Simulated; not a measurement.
# Stack of 1T-ZnBr2 under Hf2CO2 MXene, shifted by two thirds of the diagonal in a perpendicular field, part 4 of 4

Aim: how the stack of 1T-ZnBr2 under Hf2CO2 MXene, shifted by two thirds of the diagonal screens a field along its normal, and what the field does to its bands. A positive field points along +c.

Plane-wave DFT, PBE-D3(BJ), built-in PAW (the session's first sound run).

So far. Step 10 (Field on, atoms free, field -0.1 V/Å): The dipole is -0.0732 e·Å, -0.0620 e·Å from its value without field, and the gap on the mesh 1.172 eV. Step 11 (Response, atoms relaxed): The induced dipole is that of a conductor 11.48 Å thick.

## Step 12: With spin-orbit coupling, k-mesh 12×12×1

This step: plane-wave DFT, PBE, fully relativistic PAW with spin-orbit coupling.

Heavy atoms split their bands by spin-orbit coupling, so this run uses fully relativistic files and two-component states.

Input file input.yaml:

```yaml
crystal:
  lattice:
    - [3.3584448693, 0.0, 0.0]
    - [-1.6792224347, 2.908498574, 0.0]
    - [0.0, 0.0, 28.7137048262]
  atoms:
    - { symbol: Br, position: [0.6666666667, 0.3333333333, 0.3134391767] }
    - { symbol: Zn, position: [0.0, 0.0, 0.3704705547] }
    - { symbol: Br, position: [0.3333333333, 0.6666666667, 0.4272493731] }
    - { symbol: O, position: [0.0, 0.0, 0.5298367565] }
    - { symbol: Hf, position: [0.3333333333, 0.6666666667, 0.5606223747] }
    - { symbol: C, position: [0.6666666667, 0.3333333333, 0.6080807813] }
    - { symbol: Hf, position: [0.0, 0.0, 0.6555383029] }
    - { symbol: O, position: [0.3333333333, 0.6666666667, 0.6865608233] }
kpoints:
  mp_grid: { grid: [12, 12, 1] }
  band_path:
    path: [[0, 0, 0], [0.5, 0, 0], [0.33333333, 0.33333333, 0], [0, 0, 0]]
    npoints: 16
hamiltonian:
  xc: pbe
  pseudopotentials: { kind: paw_fr }
magnetization:
  noncollinear: true
  spin_orbit: true
scf:
  occupations: { method: fermi_dirac, width: 0.05 }
  convergence: { dr2_threshold: 1.0e-09 }
efield:
  axis: 3
  dipole_correction: true
  ramp_position: 0.97
  ramp_width: 0.06
  amplitude: 0
output:
  write_potential: true
  write_density: true
  volumetric_format: npy
```

On the command line:

```console
> dft run input.yaml --threads 4 --pin off --max-ram 12288MiB --backend cpu --events-out ev --progress --plain --runs-dir out
```

Numbers of over 12 decimals in the logs are rounded to 6 here.

The program printed:

```text
[...]
non-collinear run that drives no moment, with spin-orbit: no starting moment large enough to seed its density (crystal.atoms[].spin), no starting occupations that ask for one, no magnetisation constraint and no magnetic field, so the semilocal B_xc is pinned to zero
Crystal: 8 atoms, lattice volume = 280.476 Å³
Basis set: ecut = 420 eV, 5531 PW (Γ)
Bands: 114, of which v1, the nominal top of the filled ones, is band 94 counted from 1 (93 counted from 0)
Symmetry: 6 space group operations + 6 with time reversal
[...]
k-points: 19 of 144 (time reversal used)
Projection manifold: j_resolved (fully-relativistic pseudo-atomic orbitals)
[...]
SCF iter   1: F=—  HF=-41767.072731 eV  |F-HF|=—  |Δ(HF+E_count)|=         —  Δρ=8.40e-2  dr2=3.13e1  dr2_m=0.00e0 (ungated)  ethr=3.10e-3  |M|=0.00e0 ∫|m|=0.00e0 μB  |m|>n=0.0e0 m-floor=0.0e0 τ_xc=0.0e0  β_m=1.00  p=0.000 e·Å  D=2.83e-8 V/Å  ΔV_dip=-0.00 eV  dr2_dipole=1.60e0  V_vac-E_F(+/−)=6.54/6.54 eV  ⟨swp⟩=7.4  Hψ=11065  notcnv=0  defer=96
[...]
spin=Noncollinear: LDOS preconditioning applied to the charge; magnetization (m_x, m_y, m_z) channels mix plain (no charge-response kernel on spin).
SCF iter   2: F=—  HF=-41766.576048 eV  |F-HF|=—  |Δ(HF+E_count)|=   4.97e-1  Δρ=9.25e-2  dr2=3.12e1  dr2_m=0.00e0 (ungated)  ethr=3.10e-3  |M|=0.00e0 ∫|m|=0.00e0 μB  |m|>n=0.0e0 m-floor=0.0e0 τ_xc=0.0e0  β_m=0.60  p=0.223 e·Å  D=1.44e-1 V/Å  ΔV_dip=-4.12 eV  dr2_dipole=4.29e-1  V_vac-E_F(+/−)=1.54/5.66 eV  ⟨swp⟩=7.5  Hψ=7064  notcnv=0  defer=224
[...]
SCF iter  20: F=-41759.887958 eV  HF=-41759.887958 eV  |F-HF|=1.46e-11  |Δ(HF+E_count)|=  1.82e-10  Δρ=2.93e-7  dr2=3.33e-10  dr2_m=0.00e0 (ungated)  ethr=1.06e-12  |M|=0.00e0 ∫|m|=0.00e0 μB  |m|>n=0.0e0 m-floor=0.0e0 τ_xc=0.0e0  p=-0.011 e·Å  D=-7.26e-3 V/Å  ΔV_dip=0.21 eV  dr2_dipole=5.10e-12  V_vac-E_F(+/−)=4.65/4.44 eV  ⟨swp⟩=19.4  Hψ=11925  notcnv=0
SCF 1 converged in 20 iterations: F = -41759.887958 eV  dr2 = 3.33e-10
[...]
SCF converged after 20 iterations
Magnetization: |M| = 0.0000 μB,  M = (+0.0000, +0.0000, +0.0000) μB
Absolute magnetization: 0.0000 μB (∫|m|)
  site 0: m = (+0.0000, +0.0000, +0.0000) μB, |m| = 0.0000 μB  (R = 1.05 Å)
  site 1: m = (+0.0000, +0.0000, +0.0000) μB, |m| = 0.0000 μB  (R = 1.04 Å)
  site 2: m = (+0.0000, +0.0000, +0.0000) μB, |m| = 0.0000 μB  (R = 1.04 Å)
  site 3: m = (+0.0000, +0.0000, +0.0000) μB, |m| = 0.0000 μB  (R = 0.88 Å)
  site 4: m = (+0.0000, +0.0000, +0.0000) μB, |m| = 0.0000 μB  (R = 0.88 Å)
  site 5: m = (+0.0000, +0.0000, +0.0000) μB, |m| = 0.0000 μB  (R = 0.98 Å)
  site 6: m = (+0.0000, +0.0000, +0.0000) μB, |m| = 0.0000 μB  (R = 0.88 Å)
  site 7: m = (+0.0000, +0.0000, +0.0000) μB, |m| = 0.0000 μB  (R = 0.88 Å)
Free energy (F): -41759.887958 eV
[...]
Internal energy: -41759.887957 eV  (E = F + TS)
E sigma→0 (E₀):  -41759.887958 eV
Entropy (-TS):   -0.000001 eV (-0.000 meV/atom)
Fermi energy:    3.158877 eV
Dipole field:    D = -0.007262 V/Å  (p = -0.011256 e·Å, saw-weighted, corrected)
Work function:   Φ+ = 4.6459 eV   Φ− = 4.4373 eV
[...]
--- Band table (eV; the first three rows and the last of 19) ---
  k-point 0: bands = [... 90 lower, 2.5385, 2.5385, 2.6307, 2.6307, 4.6343, 4.6343, 4.7102, 4.7102, ... 16 higher]
  k-point 1: bands = [... 90 lower, 2.0223, 2.0233, 2.3351, 2.3353, 4.6812, 4.6856, 4.9974, 4.9976, ... 16 higher]
  k-point 2: bands = [... 90 lower, 1.7902, 1.7910, 1.8861, 1.8865, 4.4143, 4.4181, 5.5432, 5.5438, ... 16 higher]
  k-point 18: bands = [... 90 lower, 0.4198, 0.4306, 0.5321, 0.5357, 5.0522, 5.0551, 5.2051, 5.2058, ... 16 higher]
```

Elapsed: 4.2 min, on 4 threads of Arm Neoverse V1, shared host; peak memory 3.1 GiB; 17 min of CPU time.

Numbers from this step:

* dipole along the normal: -0.01126 e·Å
* gap along the path: 1.129 eV
* smallest direct gap along the path: 2.004 eV
* step between the vacuum levels: 0.2085 eV
* ionisation energy, upper face: 5.174 eV
* electron affinity, upper face: 4.045 eV
* ionisation energy, lower face: 4.966 eV
* gap, the smaller of path and mesh: 1.129 eV

The electronic bands at the labelled points (eV, zero at the Fermi level of the run, which the smearing sets inside the gap):

```
  point  band 91  band 92  band 93  band 94  band 95  band 96  band 97  band 98
      Γ    -0.62    -0.62    -0.53    -0.53     1.48     1.48     1.55     1.55
halfway    -1.64    -1.64    -1.48    -1.48     1.02     1.02     2.75     2.76
      M    -1.92    -1.92    -1.71    -1.71     0.60     0.60     1.38     1.38
halfway    -2.48    -2.47    -2.09    -2.09     1.33     1.33     1.86     1.86
      K    -2.74    -2.73    -2.63    -2.62     1.89     1.90     2.05     2.05
halfway    -2.20    -2.19    -1.55    -1.55     1.36     1.36     2.54     2.54
      Γ    -0.62    -0.62    -0.53    -0.53     1.48     1.48     1.55     1.55
```

The gap is 1.13 eV, with the valence edge 5.17 eV and the conduction edge 4.05 eV under the upper vacuum level.

## Step 13: With spin-orbit coupling, k-mesh 12×12×1, field 0.2 V/Å

The same in a field along the normal.

Edit input.yaml of step 12 so:

```diff
@@ -16,5 +16,3 @@
   mp_grid: { grid: [12, 12, 1] }
-  band_path:
-    path: [[0, 0, 0], [0.5, 0, 0], [0.33333333, 0.33333333, 0], [0, 0, 0]]
-    npoints: 16
+  band_path: { path: [[0, 0, 0], [0.12, 0, 0]], npoints: 24 }
 hamiltonian:
@@ -31,5 +29,5 @@
   dipole_correction: true
-  ramp_position: 0.97
-  ramp_width: 0.06
-  amplitude: 0
+  ramp_position: 0.9498
+  ramp_width: 0.0885
+  amplitude: 0.2
 output:
```

The program printed:

```text
[...]
Crystal: 8 atoms, lattice volume = 280.476 Å³
Basis set: ecut = 420 eV, 5531 PW (Γ)
Bands: 114, of which v1, the nominal top of the filled ones, is band 94 counted from 1 (93 counted from 0)
Symmetry: 6 space group operations + 6 with time reversal
[...]
k-points: 19 of 144 (time reversal used)
[...]
k-point 0: bands = [... 90 lower, 2.6883, 2.6883, 2.7805, 2.7805, 4.7835, 4.7835, 4.8594, 4.8594, ... 16 higher]
  k-point 1: bands = [... 90 lower, 2.1715, 2.1729, 2.4844, 2.4852, 4.8267, 4.8351, 5.1450, 5.1466, ... 16 higher]
  k-point 2: bands = [... 90 lower, 1.9374, 1.9382, 2.0347, 2.0360, 4.5615, 4.5676, 5.6642, 5.6766, ... 16 higher]
  k-point 18: bands = [... 90 lower, 0.5522, 0.5975, 0.6733, 0.6950, 5.0397, 5.0414, 5.1992, 5.2061, ... 16 higher]
[key lines of the parts left out:]
SCF converged after 22 iterations
Magnetization: |M| = 0.0000 μB,  M = (+0.0000, +0.0000, +0.0000) μB
Free energy (F): -41759.897071 eV
Fermi energy:    3.303934 eV
Dipole field:    D = 0.066059 V/Å  (p = 0.102392 e·Å, saw-weighted, corrected)
```

Wall time 3.6 min (4 threads); peak memory 3.1 GiB; 14 min of CPU time.

This step gave:

```
dipole along the normal            : 0.1024 e·Å
gap along the path                 : 1.944 eV
smallest direct gap along the path : 2.003 eV
gap, the smaller of path and mesh  : 1.118 eV
```

The dipole is 0.102 e·Å, and the gap 1.118 eV.

## Step 14: Spin splitting near the zone centre

This step: plane-wave DFT, PBE, fully relativistic PAW with spin-orbit coupling; spin splitting near the zone centre.

Levels that meet at the zone centre are followed outwards; a split that grows in proportion to k gives the Rashba parameter as ΔE/2k.

Numbers from this step:

```
largest split over 2k that stays linear in k : 0.06635 eV Å
```

Groups of levels that meet at the zone centre and whose split, tested at two k, grows in proportion to k or stays under 1 meV; groups that fail this test are left out. Spin splitting, by row:

```
level at the first point (eV from the Fermi level)  states  split at k = 0.032 1/A (eV)  split over 2k (eV Å)
                                            -2.153       2                        0.003               0.04629
                                            -1.849       2                       0.0012               0.01852
                                            -1.723       2                       0.0043               0.06635
                                             -1.45       2                            0                     0
                                           -0.6157       2                      1.00e-4                     0
                                           -0.5235       2                            0                     0
                                              1.48       2                       0.0017               0.02623
                                             1.556       2                      1.00e-4                     0
                                             1.781       2                       0.0017               0.02623
                                             2.064       2                       0.0014                0.0216
```

## Step 15: Varying the input: basis.ecutwfc = "800 eV"

This step: plane-wave DFT, PBE-D3(BJ), built-in PAW.

A run with a changed input: it repeats the earlier run at 0.1 V/Å with basis.ecutwfc to 800 eV.

input.yaml, the sections that differ from step 13:

```yaml
kpoints:
  mp_grid: { grid: [18, 18, 1] }
  band_path:
    path: [[0, 0, 0], [0.5, 0, 0], [0.33333333, 0.33333333, 0], [0, 0, 0]]
    npoints: 16
hamiltonian:
  xc: pbe
  dispersion: d3bj
scf:
  occupations: { method: fermi_dirac, width: 0.05 }
  convergence: { dr2_threshold: 1.0e-10 }
efield:
  axis: 3
  dipole_correction: true
  ramp_position: 0.9498
  ramp_width: 0.0885
  amplitude: 0.1
basis:
  ecutwfc: "800 eV"
# crystal, output: as in step 13
# magnetization: removed
```

The program printed:

```text
[...]
Crystal: 8 atoms, lattice volume = 280.476 Å³
Basis set: ecut = 800 eV, 14443 PW (Γ)
Bands: 57, of which v1, the nominal top of the filled ones, is band 47 counted from 1 (46 counted from 0)
Symmetry: 6 space group operations
[...]
k-points: 37 of 324 (time reversal used)
[...]
SCF iter   1: F=—  HF=-41730.994091 eV  |F-HF|=—  |Δ(HF+E_count)|=         —  Δρ=8.45e-2  dr2=3.11e1  ethr=3.10e-3  p=0.069 e·Å  D=4.45e-2 V/Å  ΔV_dip=-1.28 eV  dr2_dipole=1.46e0  V_vac-E_F(+/−)=7.13/5.85 eV  ⟨swp⟩=8.8  Hψ=9362  notcnv=0  defer=29
[...]
SCF iter  22: F=-41723.769985 eV  HF=-41723.769985 eV  |F-HF|=7.28e-11  |Δ(HF+E_count)|=  5.09e-11  Δρ=1.39e-7  dr2=3.96e-11  ethr=1.00e-12  p=0.046 e·Å  D=2.94e-2 V/Å  ΔV_dip=-0.84 eV  dr2_dipole=2.84e-12  V_vac-E_F(+/−)=5.31/3.60 eV  ⟨swp⟩=18.4  Hψ=9425  notcnv=0
SCF 1 converged in 22 iterations: F = -41723.769985 eV  dr2 = 3.96e-11
[...]
SCF converged after 22 iterations
Free energy (F): -41723.769985 eV
[...]
Internal energy: -41723.769985 eV  (E = F + TS)
E sigma→0 (E₀):  -41723.769985 eV
Entropy (-TS):   -0.000000 eV (-0.000 meV/atom)
Fermi energy:    3.216179 eV
Dipole field:    D = 0.029404 V/Å  (p = 0.045576 e·Å, saw-weighted, corrected)
Work function:   not extracted (applied field tilts the vacuum); planar V_es + V_field profile in the machine report
[...]
--- Band table (eV; the first three rows and the last of 37) ---
  k-point 0: bands = [... 43 lower, 1.7411, 1.7411, 2.6640, 2.6640, 4.7754, 4.7754, 5.1775, 5.2278, ... 6 higher]
  k-point 1: bands = [... 43 lower, 1.6020, 1.7189, 2.3841, 2.5399, 4.8196, 4.9305, 5.2516, 5.3077, ... 6 higher]
  k-point 2: bands = [... 43 lower, 1.6514, 1.6601, 1.8459, 2.2607, 4.6994, 5.2895, 5.4521, 5.5837, ... 6 higher]
  k-point 36: bands = [... 43 lower, -0.0756, 0.4401, 0.5035, 0.5286, 5.1246, 5.1294, 5.8922, 5.9903, ... 6 higher]
```

Wall time 2.2 min (4 threads); peak memory 2.3 GiB.

Numbers from this step:

```
dipole along the normal            : 0.04558 e·Å
gap along the path                 : 1.166 eV
smallest direct gap along the path : 2.111 eV
gap, the smaller of path and mesh  : 1.166 eV
```

The electronic bands at the labelled points (eV, zero at the Fermi level of the run, which the smearing sets inside the gap):

```
  point  band 44  band 45  band 46  band 47  band 48  band 49  band 50  band 51
      Γ    -1.48    -1.48    -0.55    -0.55     1.56     1.56     1.96     2.01
halfway    -2.65    -1.86    -1.61    -1.48     1.04     2.64     2.89     2.96
      M    -2.98    -2.21    -1.83    -1.79     0.61     1.24     3.09     3.60
halfway    -3.10    -2.98    -2.47    -2.09     1.34     1.73     3.06     3.09
      K    -3.29    -2.78    -2.71    -2.69     1.91     1.91     2.68     2.77
halfway    -2.77    -2.51    -2.18    -1.53     1.38     2.57     2.76     3.42
      Γ    -1.48    -1.48    -0.55    -0.55     1.56     1.56     1.96     2.01
```

```
                               quantity  this run  earlier run  difference
          dipole along the normal (e·Å)   0.04558      0.04557      2.2e-6
                gap along the path (eV)     1.166        1.166     -5.1e-5
smallest direct gap along the path (eV)     2.111        2.111      2.9e-4
```

Nothing in the table moves by 0.01 in its unit (for the dipole 0.5 % and 5e-5 e·Å).

## Step 16: The same run with other settings

Another changed input: it repeats the earlier run at 0.1 V/Å with crystal.symmetry to detect: false and scf.algorithm to direct_min.

Edit input.yaml of step 15 so:

```diff
@@ -14,2 +14,3 @@
     - { symbol: O, position: [0.3333333333, 0.6666666667, 0.6865608233] }
+  symmetry: { detect: false }
 kpoints:
@@ -25,2 +26,3 @@
   convergence: { dr2_threshold: 1.0e-10 }
+  algorithm: direct_min
 efield:
@@ -35,3 +37 @@
   volumetric_format: npy
-basis:
-  ecutwfc: "800 eV"
```

The program printed:

```text
[...]
Crystal: 8 atoms, lattice volume = 280.476 Å³
Basis set: ecut = 420 eV, 5531 PW (Γ)
Bands: 57, of which v1, the nominal top of the filled ones, is band 47 counted from 1 (46 counted from 0)
Symmetry: 1 space group operations
k-points: 164 of 324 (time reversal used)
[...]
SCF iter   3: F=—  HF=-41723.830819 eV  |F-HF|=—  |Δ(HF+E_count)|=    3.55e0  Δρ=1.00e-2  dr2=3.12e-1  ethr=2.59e-4  p=0.008 e·Å  D=4.99e-3 V/Å  ΔV_dip=-0.14 eV  dr2_dipole=1.87e-2  V_vac-E_F(+/−)=5.91/3.50 eV  ⟨swp⟩=8.6  Hψ=49505  notcnv=0  defer=567
eigensolver tolerance schedule calibrated: the retry pair's looser diagonalisation under-reported the residual by θ = 0.22 (0.10/decade); ethr = c·dr2/N_el runs at the constant in force after the calibration composes with the one it found (an armed cap, an earlier calibration), c = 9.1e-2
SCF iter   4: F=—  HF=-41723.743909 eV  |F-HF|=—  |Δ(HF+E_count)|=   8.69e-2  Δρ=2.47e-4  dr2=2.28e-4  ethr=2.59e-4  p=0.047 e·Å  D=3.02e-2 V/Å  ΔV_dip=-0.87 eV  dr2_dipole=1.54e-5  V_vac-E_F(+/−)=5.29/3.61 eV  ⟨swp⟩=5.4  Hψ=21818  notcnv=0  defer=590
[...]
SCF iter  14: F=-41723.744079 eV  HF=-41723.744079 eV  |F-HF|=3.49e-10  |Δ(HF+E_count)|=  3.64e-11  Δρ=6.79e-9  dr2=2.79e-13  ethr=1.38e-12 (applied; sched 1.00e-12)  p=0.046 e·Å  D=2.94e-2 V/Å  ΔV_dip=-0.84 eV  dr2_dipole=1.37e-15  V_vac-E_F(+/−)=5.31/3.60 eV  ⟨swp⟩=2.0  Hψ=17060  notcnv=0
SCF 1 converged in 14 iterations: F = -41723.744079 eV  dr2 = 2.79e-13
[...]
SCF converged after 14 iterations
Stability not checked: this state was not tested for a lower state beside it, because a direct minimisation reached the state, and no test of it is asked (direct_minimisation; see scf.lower_state_search)
Free energy (F): -41723.744079 eV
[...]
Internal energy: -41723.744078 eV  (E = F + TS)
E sigma→0 (E₀):  -41723.744078 eV
Entropy (-TS):   -0.000000 eV (-0.000 meV/atom)
Fermi energy:    3.216095 eV
Dipole field:    D = 0.029402 V/Å  (p = 0.045573 e·Å, saw-weighted, corrected)
Work function:   not extracted (applied field tilts the vacuum); planar V_es + V_field profile in the machine report
[...]
--- Band table (eV; the first three rows and the last of 164) ---
  k-point 0: bands = [... 43 lower, 1.7419, 1.7419, 2.6639, 2.6639, 4.7750, 4.7750, 5.1774, 5.2277, ... 6 higher]
  k-point 1: bands = [... 43 lower, 1.6024, 1.7196, 2.3840, 2.5397, 4.8192, 4.9301, 5.2514, 5.3076, ... 6 higher]
  k-point 2: bands = [... 43 lower, 1.6521, 1.6602, 1.8461, 2.2606, 4.6991, 5.2891, 5.4519, 5.5836, ... 6 higher]
  k-point 163: bands = [... 43 lower, 0.2363, 1.0101, 1.3828, 1.4247, 3.8299, 4.4558, 6.3034, 6.8116, ... 6 higher]
```

Wall time 9.8 min (4 threads); peak memory 4.6 GiB; 39 min of CPU time.

This step gave:

```yaml
dipole_along_the_normal: 0.04557 e·Å
```

The electronic bands at the labelled points (eV, zero at the Fermi level of the run, which the smearing sets inside the gap):

```
  point  band 44  band 45  band 46  band 47  band 48  band 49  band 50  band 51
      Γ    -1.47    -1.47    -0.55    -0.55     1.56     1.56     1.96     2.01
halfway    -2.64    -1.86    -1.61    -1.48     1.04     2.63     2.89     2.96
      M    -2.98    -2.21    -1.83    -1.79     0.61     1.24     3.09     3.60
halfway    -3.10    -2.98    -2.47    -2.09     1.34     1.73     3.06     3.09
      K    -3.29    -2.78    -2.71    -2.69     1.91     1.91     2.68     2.77
halfway    -2.77    -2.51    -2.18    -1.53     1.38     2.57     2.76     3.42
      Γ    -1.47    -1.47    -0.55    -0.55     1.56     1.56     1.96     2.01
```

```
                               quantity  this run  earlier run  difference
          dipole along the normal (e·Å)   0.04557      0.04557     -1.3e-6
                gap along the path (eV)     1.166        1.166      1.0e-6
smallest direct gap along the path (eV)     2.111        2.111     -1.0e-6
```

Nothing in the table moves by 0.01 in its unit (for the dipole 0.5 % and 5e-5 e·Å). The run took 14 SCF cycles against 22.

The path shows an indirect gap of 1.17 eV (valence top at Γ, conduction bottom at M). The least direct gap is 2.11 eV.

## Step 17: Summary of results

```json
{
  "gap without field": "1.17 eV",
  "ionisation energy, upper face": "5.22 eV",
  "electron affinity, upper face": "4.05 eV",
  "step between the vacuum levels": "0.208 eV",
  "equivalent conductor thickness, atoms held": "10.5 Å",
  "equivalent conductor thickness, atoms relaxed": "11.5 Å",
  "largest split over 2k that stays linear in k at 0.2 V/Å": "0.0663 eV Å"
}
```

The induced dipole equals that of a perfect conductor 10.52 Å thick, while the outer atoms lie 10.71 Å apart; an out-of-plane ε follows only once a thickness t is chosen, by 1 − 1/ε = 10.52 Å / t. The two faces differ: the vacuum level above lies 0.21 eV higher than the one below. The gap goes from 1.17 eV to 1.05 eV at 0.5 V/Å. Letting the atoms follow the field adds 0.96 Å to the equivalent conductor thickness: the ionic part of the response. Semilocal functionals give gaps that are too small, and excitons are not included. The field series itself is without spin-orbit coupling. The MXene's terminations sit over the metal atoms of its far layer; the site over carbon or nitrogen, which some compounds prefer, was not run.

[Logs are printed without paths, hosts, clocks, repeated set-up lines and the standing remarks that a program may print on its own settings, such as how far it seeks lower states.]

[Hosts, paths, dates, database ids (printed as entryN), source tags and the programs' standing remarks are cut or masked in the printed files.]

[Maps of the electrostatic potential energy from the program leave out the sawtooth potential of an applied field or a dipole correction, so their vacuum need not be flat; planar profiles and work functions include it.]
